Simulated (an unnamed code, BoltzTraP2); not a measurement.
## Ca2TeSe (invented, CuAu-ordered zincblende type): deformation potentials from strained cells

Wanted: volume and shear deformation potentials of Ca2TeSe (invented, CuAu-ordered zincblende type), with elastic constants from the same runs. The cell was relaxed beforehand at this level; its volume lies 11.3 % under that of the starting entry.

Method: DFT PBEsol, scalar-relativistic, plane waves, PAW, in the unnamed code.

## Step 1: Set-up

The structure is tetragonal, space group P-4m2 (No. 115). Conventional cell: a = 4.783 Å, b = 4.783 Å, c = 6.713 Å, α = 90.00°, β = 90.00°, γ = 90.00°. Nearest to Se lie 4 Ca at 2.84 Å. Nearest to Te lie 4 Ca at 3.01 Å. Ca has 2 Se at 2.84 Å and 2 Te at 3.01 Å nearest. Farther neighbours and most contacts between anions are not listed.

## Step 2: Tight relaxation

The runs that follow take small differences, which need a base closer to rest than an ordinary relaxation gives.

File input.yaml:

```yaml
crystal:
  lattice:
    - [4.7828628339, 0.0, 0.0]
    - [0.0, 4.7828628339, 0.0]
    - [0.0, 0.0, 6.7130225915]
  atoms:
    - { symbol: Se, position: [0.0, 0.0, 0.0] }
    - { symbol: Te, position: [0.5, 0.5, 0.5] }
    - { symbol: Ca, position: [0.0, 0.5, 0.2269487174] }
    - { symbol: Ca, position: [0.5, 0.0, 0.7730512826] }
kpoints:
  mp_grid: { grid: [6, 6, 4] }
hamiltonian:
  xc: pbesol
scf:
  occupations: { method: fixed }
output:
  forces: true
  stress: true
  eigenvalues: true
relax:
  adjacent_minimum: "off"
  f_tol: 0.001
  max_steps: 60
  cell: { stress_tol: 0.01 }
```

Run with:

```sh
> dft run input.yaml --threads 2 --pin off --max-ram 5120MiB --backend cpu --events-out ev --progress --plain --runs-dir out
```

Numbers of over 12 decimals in the logs are rounded to 6 here.

Log:

```text
Engine: dft, aarch64-unknown-linux-gnu
Pseudopotentials: kind: paw
Pseudopotential: Se, paw, valence charge 16, recommended cutoff 420 eV (normal), Se.paw
Pseudopotential: Te, paw, valence charge 16, recommended cutoff 420 eV (normal), Te.paw
Pseudopotential: Ca, paw, valence charge 10, recommended cutoff 420 eV (normal), Ca.paw
Functional definition: PBEsol
  exchange = pbesol_x
[...]
F+E_penalty+E_count = -15919.29347413 eV   max|allowed force component| = 4.231e-4 eV/Å   (the final SCF, on the basis selected at the relaxed cell)
  cell:  # Å, volume = 153.4745 Å³
    - [4.810627, 0.0, 0]
    - [0.0, 4.810627, 0.0]
    - [0, 0.0, 6.631824]
  atoms:
    - { symbol: Se, position: [0, 0.0, 0] }
    - { symbol: Te, position: [0.5, 0.5, 0.5] }
    - { symbol: Ca, position: [0, 0.5, 0.226343] }
    - { symbol: Ca, position: [0.5, 0.0, 0.773657] }
[key lines of the parts left out:]
SCF converged after 8 iterations
Free energy (F): -15919.293474 eV
Fermi energy:    3.585519 eV
P = ⅓ Tr σ = -0.0000 GPa (-0.000 kbar)
```

Wall time 47 s (2 threads of Arm Neoverse V2, shared host); peak memory 0.46 GiB.

Step by step:

```csv
step,energy less that of the first step (eV),largest force component (eV/Å),pressure (GPa),volume (Å³)
1,0.0000,0.0023,0.00,153.57
2,0.0000,0.0027,0.00,153.56
3,-0.0001,0.0069,0.00,153.54
4,-0.0001,0.0073,0.00,153.50
5,-0.0001,0.0030,0.00,153.48
6,-0.0002,0.0004,0.00,153.47
7*,-0.0002,0.0004,0.00,153.47
```

Relaxation steps marked * repeat the geometry before them on a plane-wave basis chosen anew for their cell, so energy and pressure can jump there.

The run keeps the 8 symmetry operations that it works with, so distortions that break them were not tested.

```csv
"conventional cell, symmetrised",before,after,change
a (Å),4.783,4.811,+0.6 %
b (Å),4.783,4.811,+0.6 %
c (Å),6.713,6.632,-1.2 %
volume (Å³/atom),38.39,38.37,-0.1 %
```

The relaxed structure:

```xyz
4
Lattice="4.8106 0.0000 0.0000 0.0000 4.8106 0.0000 0.0000 0.0000 6.6318" Properties=species:S:1:pos:R:3 pbc="T T T"
Se    0.0000    0.0000    0.0000
Te    2.4053    2.4053    3.3159
Ca    0.0000    2.4053    1.5011
Ca    2.4053    0.0000    5.1308
```

Numbers from this step:

* free energy: -15919.2935 eV
* pressure: -2.65e-5 GPa
* energy per atom: -3979.8234 eV
* volume per atom: 38.37 Å³
* VBM k: 0, -0.5, 0
* CBM k: 0, 0, 0
* gap on the ground-state mesh: 2.410 eV
* direct gap on the ground-state mesh: 2.515 eV

The cell shrank by 0.1 % in volume.

## Step 3: Effective masses

Central differences along 13 directions give the curvature at each extremum. Two step lengths are used, which the caption names.

File input.yaml:

```yaml
crystal:
  lattice:
    - [4.8106265429, 0.0, 0.0]
    - [0.0, 4.8106265429, 0.0]
    - [0.0, 0.0, 6.6318243935]
  atoms:
    - { symbol: Se, position: [0.0, 0.0, 0.0] }
    - { symbol: Te, position: [0.5, 0.5, 0.5] }
    - { symbol: Ca, position: [0.0, 0.5, 0.2263429751] }
    - { symbol: Ca, position: [0.5, 0.0, 0.7736570249] }
kpoints:
  mp_grid: { grid: [6, 6, 4] }
hamiltonian:
  xc: pbesol
scf:
  occupations: { method: gaussian, width: 0.01 }
  n_extra_bands: 10
output:
  eigenvalues: true
  eigenstates:
    kpoints:
      - [0.0, 0.0, 0.0]
      - [0.00612508, 0.0, 0.0]
      - [0.0, 0.00612508, 0.0]
      - [0.0, 0.0, 0.008443901]
      - [0.004331086, 0.004331086, 0.0]
      - [0.004331086, -0.004331086, 0.0]
      - [0.004331086, 0.0, 0.00597074]
      - [0.004331086, 0.0, -0.00597074]
      [... 204 more points cut here ...]
checkpoint:
  read: start.run
  write: ck
  compress: false
  write_wavefunctions: false
  write_every: 100000
```

Log:

```text
Warning: checkpoint.read: basis.xc_grid differs: saved 2, current 1 (points along each axis for each point of the dense box; where the key is left out runs that use forces, runs that use the stress, dielectric runs by a finite field, finite-displacement phonons, runs of phonons.displacement_patterns under a GGA or a meta-GGA, phonons by method: dfpt, dielectric runs by the response, runs on support functions, runs on [...]
[...]
--- Band table (eV; the first three rows and the last of 30) ---
  k-point 0: bands = [... 22 lower, 2.7781, 3.1766, 3.4807, 3.4807, 5.9956, 6.7323, 7.7283, 8.1428, ... 6 higher]
  k-point 1: bands = [... 22 lower, 2.7756, 2.8278, 3.4722, 3.4722, 6.5022, 7.0903, 8.0687, 8.1203, ... 6 higher]
  k-point 2: bands = [... 22 lower, 2.7730, 2.7730, 3.4638, 3.4638, 7.1073, 7.3297, 8.3526, 8.3550, ... 6 higher]
  k-point 29: bands = [... 22 lower, 2.6535, 2.6535, 3.0076, 3.1245, 6.5661, 6.8890, 7.7983, 7.7983, ... 6 higher]
[key lines of the parts left out:]
SCF converged after 3 iterations
Free energy (F): -15919.293486 eV
Fermi energy:    4.790580 eV
```

Elapsed: 56 s, on 2 threads; peak memory 0.76 GiB.

Numbers from this step:

* gap: 2.410 eV
* least direct gap at the extrema: 2.515 eV

Principal masses from central differences at 0.008 and 0.03 1/Å; none where several bands meet, where no mass tensor could be fitted or where the gap at the point is too small for a parabola. Band extrema:

```csv
band,point,k1,k2,k3,valleys in the zone,degeneracy,E - E_VBM (eV),direct gap there (eV),m1 (m_e),m2 (m_e),m3 (m_e),DOS mass of one valley (m_e),conductivity mass (m_e),non-parabolicity (1/eV)
conduction,Γ,0,0,0,1,1,2.41,2.515,0.32,0.476,0.476,0.417,0.409,-
conduction,M,-0.5,-0.5,0,1,1,2.654,3,1.06,1.34,1.34,1.24,1.23,-
valence,X,0,-0.5,0,2,1,0,3.706,0.981,6.13,11.9,4.16,2.37,-
valence,M,-0.5,-0.5,0,1,1,-0.3455,3,1.74,1.74,2.92,2.07,2.01,-
```

The refined gap is 2.410 eV, within a few meV of the value on the ground-state mesh. Spin–orbit coupling is left out, and with these heavy atoms it can move the edges and change the masses.

## Step 4: Strained cell: uniform, +0.5 %

Uniform scaling of the cell gives the volume potentials and the stiffness against it.

The cell differs from the one that the last finished run ended in (a 4.811 → 4.835 Å, b 4.811 → 4.835 Å, c 6.632 → 6.665 Å).

File input.yaml:

```yaml
crystal:
  lattice:
    - [4.8346796756, 0.0, 0.0]
    - [0.0, 4.8346796756, 0.0]
    - [0.0, 0.0, 6.6649835154]
  atoms:
    - { symbol: Se, position: [0.0, 0.0, 0.0] }
    - { symbol: Te, position: [0.5, 0.5, 0.5] }
    - { symbol: Ca, position: [0.0, 0.5, 0.2263429751] }
    - { symbol: Ca, position: [0.5, 0.0, 0.7736570249] }
kpoints:
  mp_grid: { grid: [6, 6, 4] }
hamiltonian:
  xc: pbesol
scf:
  occupations: { method: gaussian, width: 0.01 }
  n_extra_bands: 7
output:
  forces: true
  stress: true
  eigenvalues: true
  eigenstates:
    kpoints: [[0.0, 0.0, 0.0], [0.5, 0.5, 0.0], [0.0, 0.5, 0.0], [0.5, 0.0, 0.0]]
  write_potential: true
  volumetric_format: npy
relax:
  adjacent_minimum: "off"
  f_tol: 0.002
  max_steps: 30
```

Log:

```text
[...]
k-point 29: bands = [... 22 lower, 2.5500, 2.5500, 2.8970, 3.0101, 6.4517, 6.7721, 7.6617, 7.6617, ... 3 higher]
--- Relaxed structure (3 steps of the walk, 3 accepted, 0 SCFs on fresh bases) ---
  F+E_penalty+E_count = -15919.29023110 eV   max|allowed force component| = 8.254e-6 eV/Å
  atoms:
    - { symbol: Se, position: [0, 0.0, 0.0] }
    - { symbol: Te, position: [0.5, 0.5, 0.5] }
    - { symbol: Ca, position: [0, 0.5, 0.226505] }
    - { symbol: Ca, position: [0.5, 0.0, 0.773495] }
[key lines of the parts left out:]
SCF converged after 5 iterations
Free energy (F): -15919.290231 eV
Fermi energy:    4.664399 eV
P = ⅓ Tr σ = -0.4436 GPa (-4.436 kbar)
```

It took 25 s on 2 threads; peak memory 0.45 GiB.

Hardly anything moved in the relaxation; the energy changed by under 0.2 meV an atom.

From the run's Fermi level; bands 1 to 26 are filled. Levels at the listed points:

```csv
k1,k2,k3,band 24 (eV),band 25 (eV),band 26 (eV),band 27 (eV),band 28 (eV),band 29 (eV)
0,0,0,-1.595,-1.3,-1.3,1.198,1.935,2.922
0.5,0.5,0,-1.598,-1.598,-1.541,1.466,1.781,2.942
0,0.5,0,-1.953,-1.892,-1.198,2.497,2.902,2.994
0.5,0,0,-1.953,-1.892,-1.198,2.497,2.902,2.994
```

The pressure is -0.44 GPa.

## Step 5: Strained cell: uniform, -0.5 %

The same strain reversed: the difference of the two runs gives the linear term.

The cell differs from the one that the last finished run ended in (a 4.835 → 4.787 Å, b 4.835 → 4.787 Å, c 6.665 → 6.599 Å).

input.yaml, as its differences from that of step 4:

```diff
@@ -2,5 +2,5 @@
   lattice:
-    - [4.8346796756, 0.0, 0.0]
-    - [0.0, 4.8346796756, 0.0]
-    - [0.0, 0.0, 6.6649835154]
+    - [4.7865734102, 0.0, 0.0]
+    - [0.0, 4.7865734102, 0.0]
+    - [0.0, 0.0, 6.5986652715]
   atoms:
```

Log:

```text
[...]
Crystal: 4 atoms, lattice volume = 151.184 Å³
Basis set: ecut = 420 eV, 2951 PW (Γ), exchange–correlation on 64×64×90 points (8 copies of the dense FFT grid, shifted against one another)
Bands: 33, of which v1, the nominal top of the filled ones, is band 26 counted from 1 (25 counted from 0)
Symmetry: 8 space group operations
[...]
k-point 29: bands = [... 22 lower, 2.7597, 2.7597, 3.1207, 3.2418, 6.6822, 7.0080, 7.9369, 7.9369, ... 3 higher]
--- Relaxed structure (3 steps of the walk, 3 accepted, 0 SCFs on fresh bases) ---
  F+E_penalty+E_count = -15919.29012853 eV   max|allowed force component| = 4.121e-5 eV/Å
  atoms:
    - { symbol: Se, position: [0, 0.0, 0] }
    - { symbol: Te, position: [0.5, 0.5, 0.5] }
    - { symbol: Ca, position: [0, 0.5, 0.226164] }
    - { symbol: Ca, position: [0.5, 0.0, 0.773836] }
[key lines of the parts left out:]
SCF converged after 5 iterations
Free energy (F): -15919.290129 eV
Fermi energy:    4.918508 eV
P = ⅓ Tr σ = 0.4731 GPa (4.731 kbar)
```

Run time: 21 s. Hardware: 2 threads; peak memory 0.45 GiB.

No atom moved by 0.005 Å in the relaxation.

From the run's Fermi level; bands 1 to 26 are filled. Levels at the listed points:

```csv
k1,k2,k3,band 24 (eV),band 25 (eV),band 26 (eV),band 27 (eV),band 28 (eV),band 29 (eV)
0,0,0,-1.632,-1.318,-1.318,1.211,1.951,2.954
0.5,0.5,0,-1.619,-1.619,-1.559,1.433,1.746,2.97
0,0.5,0,-1.995,-1.929,-1.211,2.506,2.909,3.015
0.5,0,0,-1.995,-1.929,-1.211,2.506,2.909,3.015
```

The pressure is 0.47 GPa.

## Step 6: Strained cell: along x, +0.5 %

A stretch along x gives the potentials and stresses for that axis.

The cell differs from the one that the last finished run ended in (a 4.787 → 4.835 Å, b 4.787 → 4.811 Å, c 6.599 → 6.632 Å).

input.yaml, as its differences from that of step 5:

```diff
@@ -2,5 +2,5 @@
   lattice:
-    - [4.7865734102, 0.0, 0.0]
-    - [0.0, 4.7865734102, 0.0]
-    - [0.0, 0.0, 6.5986652715]
+    - [4.8346796756, 0.0, 0.0]
+    - [0.0, 4.8106265429, 0.0]
+    - [0.0, 0.0, 6.6318243935]
   atoms:
```

Log:

```text
[...]
Crystal: 4 atoms, lattice volume = 154.242 Å³
Basis set: ecut = 420 eV, 2971 PW (Γ), exchange–correlation on 72×72×90 points (8 copies of the dense FFT grid, shifted against one another)
Bands: 33, of which v1, the nominal top of the filled ones, is band 26 counted from 1 (25 counted from 0)
Symmetry: 4 space group operations
[...]
--- Relaxed structure (3 steps of the walk, 3 accepted, 0 SCFs on fresh bases) ---
  F+E_penalty+E_count = -15919.29301374 eV   max|allowed force component| = 1.643e-3 eV/Å
  atoms:
    - { symbol: Se, position: [0.0, 0, -0.000671816] }
    - { symbol: Te, position: [0.5, 0.500000, 0.499484] }
    - { symbol: Ca, position: [0.0, 0.500000, 0.226909] }
    - { symbol: Ca, position: [0.5, 0, 0.774279] }
[key lines of the parts left out:]
SCF converged after 4 iterations
Free energy (F): -15919.293014 eV
Fermi energy:    4.751587 eV
P = ⅓ Tr σ = -0.1548 GPa (-1.548 kbar)
```

The job ended after 37 s (2 threads; peak memory 0.51 GiB; 74 s of CPU time).

Hardly anything moved in the relaxation; the energy changed by under 0.2 meV an atom.

From the run's Fermi level; bands 1 to 26 are filled. Levels at the listed points:

```csv
k1,k2,k3,band 24 (eV),band 25 (eV),band 26 (eV),band 27 (eV),band 28 (eV),band 29 (eV)
0,0,0,-1.609,-1.326,-1.301,1.201,1.936,2.929
0.5,0.5,0,-1.61,-1.603,-1.549,1.451,1.766,2.944
0,0.5,0,-1.978,-1.906,-1.22,2.506,2.889,3.006
0.5,0,0,-1.966,-1.906,-1.201,2.48,2.908,2.984
```

## Step 7: Strained cell: along x, -0.5 %

The opposite sign, so that central differences cancel the even orders.

The cell differs from the one that the last finished run ended in (a 4.835 → 4.787 Å).

input.yaml, as its differences from that of step 6:

```diff
@@ -2,3 +2,3 @@
   lattice:
-    - [4.8346796756, 0.0, 0.0]
+    - [4.7865734102, 0.0, 0.0]
     - [0.0, 4.8106265429, 0.0]
```

Log:

```text
[...]
Crystal: 4 atoms, lattice volume = 152.707 Å³
Basis set: ecut = 420 eV, 2957 PW (Γ), exchange–correlation on 64×72×90 points (8 copies of the dense FFT grid, shifted against one another)
Bands: 33, of which v1, the nominal top of the filled ones, is band 26 counted from 1 (25 counted from 0)
Symmetry: 4 space group operations
[...]
--- Relaxed structure (3 steps of the walk, 3 accepted, 0 SCFs on fresh bases) ---
  F+E_penalty+E_count = -15919.29301305 eV   max|allowed force component| = 1.621e-3 eV/Å
  atoms:
    - { symbol: Se, position: [0.0, 0, 0.000586087] }
    - { symbol: Te, position: [0.5, 0.500000, 0.500601] }
    - { symbol: Ca, position: [0.0, 0.500000, 0.225746] }
    - { symbol: Ca, position: [0.5, 0, 0.773067] }
[key lines of the parts left out:]
SCF converged after 4 iterations
Free energy (F): -15919.293013 eV
Fermi energy:    4.839719 eV
P = ⅓ Tr σ = 0.1569 GPa (1.569 kbar)
```

Wall time 33 s (2 threads); peak memory 0.51 GiB; 66 s of CPU time.

No atom moved by 0.005 Å in the relaxation.

From the run's Fermi level; bands 1 to 26 are filled. Levels at the listed points:

```csv
k1,k2,k3,band 24 (eV),band 25 (eV),band 26 (eV),band 27 (eV),band 28 (eV),band 29 (eV)
0,0,0,-1.629,-1.329,-1.302,1.198,1.938,2.937
0.5,0.5,0,-1.624,-1.617,-1.562,1.438,1.751,2.952
0,0.5,0,-1.98,-1.926,-1.198,2.486,2.912,2.993
0.5,0,0,-1.993,-1.925,-1.218,2.512,2.892,3.016
```

## Step 8: Strained cell: along z, +0.5 %

A stretch along z gives the potentials and stresses for that axis.

The cell differs from the one that the last finished run ended in (a 4.787 → 4.811 Å, c 6.632 → 6.665 Å).

input.yaml, as its differences from that of step 7:

```diff
@@ -2,5 +2,5 @@
   lattice:
-    - [4.7865734102, 0.0, 0.0]
+    - [4.8106265429, 0.0, 0.0]
     - [0.0, 4.8106265429, 0.0]
-    - [0.0, 0.0, 6.6318243935]
+    - [0.0, 0.0, 6.6649835154]
   atoms:
```

Log:

```text
[...]
Crystal: 4 atoms, lattice volume = 154.242 Å³
Basis set: ecut = 420 eV, 2971 PW (Γ), exchange–correlation on 72×72×90 points (8 copies of the dense FFT grid, shifted against one another)
Bands: 33, of which v1, the nominal top of the filled ones, is band 26 counted from 1 (25 counted from 0)
Symmetry: 8 space group operations
[...]
k-point 29: bands = [... 22 lower, 2.6191, 2.6191, 2.9665, 3.0872, 6.5214, 6.8416, 7.7573, 7.7573, ... 3 higher]
--- Relaxed structure (3 steps of the walk, 3 accepted, 0 SCFs on fresh bases) ---
  F+E_penalty+E_count = -15919.29312778 eV   max|allowed force component| = 1.830e-5 eV/Å
  atoms:
    - { symbol: Se, position: [0, 0.0, 0] }
    - { symbol: Te, position: [0.5, 0.5, 0.5] }
    - { symbol: Ca, position: [0, 0.5, 0.226577] }
    - { symbol: Ca, position: [0.5, 0.0, 0.773423] }
[key lines of the parts left out:]
SCF converged after 5 iterations
Free energy (F): -15919.293128 eV
Fermi energy:    4.751681 eV
P = ⅓ Tr σ = -0.1449 GPa (-1.449 kbar)
```

Elapsed: 25 s, on 2 threads; peak memory 0.46 GiB.

(Continued in part 2 of 2.)

[Launcher and loader lines and one remark on files are left out of these logs.]

[Logs are printed without paths, hosts, clocks, repeated set-up lines and the standing remarks that a program may print on its own settings, such as how far it seeks lower states.]

[Hosts, paths, dates, database ids (printed as entryN), source tags and the programs' standing remarks are cut or masked in the printed files.]
